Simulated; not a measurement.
```
Slab bands of 1 layer of Pb on Au(111)
1.0
     2.88500    0.00000    0.00000
     1.44250    2.49848    0.00000
     0.00000    0.00000   36.84471
Au Pb
8 1
Direct
  0.33333 0.33333 0.24674
  0.66667 0.66667 0.30975
  0.00000 0.00000 0.37213
  0.33333 0.33333 0.43607
  0.66667 0.66667 0.50000
  0.00000 0.00000 0.56393
  0.33333 0.33333 0.62670
  0.66667 0.66667 0.69031
  0.00000 0.00000 0.76036
# method: plane-wave DFT, LDA, built-in PAW (and 2 further levels or steps)
# program: unnamed code
# settings of one run: cutoff 420 eV, 18×18×1 k-mesh, Fermi-Dirac occupations, smearing width 0.05 eV, surface 1 layer of Pb on Au(111)
# cost: 4 runs, 7.8 min in all on 8 threads of Intel Xeon Platinum 8488C (Sapphire Rapids), shared host (the runs of this entry)
# notes: The program’s warnings: xc potential rough in thin density. The in-plane lattice is held at a typed value, so part of the relaxation answers the strain against the functional’s own lattice constant. Image-potential states are missing at this level, since the potential falls off too fast in the vacuum.
# work function, upper face: 3.49 eV
# work function, lower face: 5.56 eV
# largest split over 2k that stays linear in k: 0.730 eV Å
# level with weight on the outer layers nearest the Fermi level at K: -1.61 eV
# level with weight on the outer layers nearest the Fermi level at M: -0.778 eV
```

[Logs are printed without paths, hosts, clocks, repeated set-up lines and the standing remarks that a program may print on its own settings, such as how far it seeks lower states.]

[Hosts, paths, dates, database ids (printed as entryN), source tags and the programs' standing remarks are cut or masked in the printed files.]

[Maps of the electrostatic potential energy from the program leave out the sawtooth potential of an applied field or a dipole correction, so their vacuum need not be flat; planar profiles and work functions include it.]
